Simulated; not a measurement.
# Does disorder add resistance in series? Au(111) layers with 75 % Ti

Two lengths of the disordered region are known. What area resistance does the third give?

Set-up. Plane waves with PAW datasets at their recommended cutoffs (420 eV for most), Fermi-Dirac smearing; ballistic transmission by layer matching. The area resistance is RA = A (h/2e²)(1/T − 1/N), with T the zone-mean transmission per spin and N the lead's channels, both averaged over a few energies near the Fermi level; for magnets each spin is taken apart, with h/e², and the two conduct in parallel. Lateral cell 2x2, PBE, a fresh random draw for each length.

Results; the value marked ? is to be predicted:

```
length (Å)  channels N  RA (fΩ m²)
      9.42       3.210        3.13
      18.8       3.210        3.60
      28.3       3.210           ?
```

**Estimate by hand.**

Ohm's law makes RA linear in the length: the slope is (3.60 − 3.13)/(18.8 − 9.42) = 0.0502 fΩ m² per Å, or 50 µΩ cm. Then 3.60 + 0.0502 × 9.42. Predicted: 4.07 fΩ m².

Check against the run:

5.95 fΩ m², so the prediction is 32 % too low. The three lengths together give 150 µΩ cm. Single draws scatter; these runs don't part the causes of the miss, and leave the question open.

**Limits.** The scatterers repeat sideways with the small cell. The slope is a raw one; a model of isotropic scattering puts it 1.00 times the bulk value over these lengths. Atoms sit unrelaxed on the host's lattice, and the pair may not mix at random in practice. Spin-orbit coupling is left out, which matters for Au.

Wall times in the study that this comes from, which may hold more runs than are used here (SCF and transmission, PBE, k-mesh 5×5×1, cutoff 420 eV), all on 4 threads of Intel Xeon Platinum 8488C (Sapphire Rapids), shared host:

| formula | atoms | wall time |
| --- | --- | --- |
| Ti3Au7 | 40 | 8.7 min |
| Ti3Au4 | 56 | 14 min |
| TiAu | 72 | 25 min |

[Logs are printed without paths, hosts, clocks, repeated set-up lines and the standing remarks that a program may print on its own settings, such as how far it seeks lower states.]
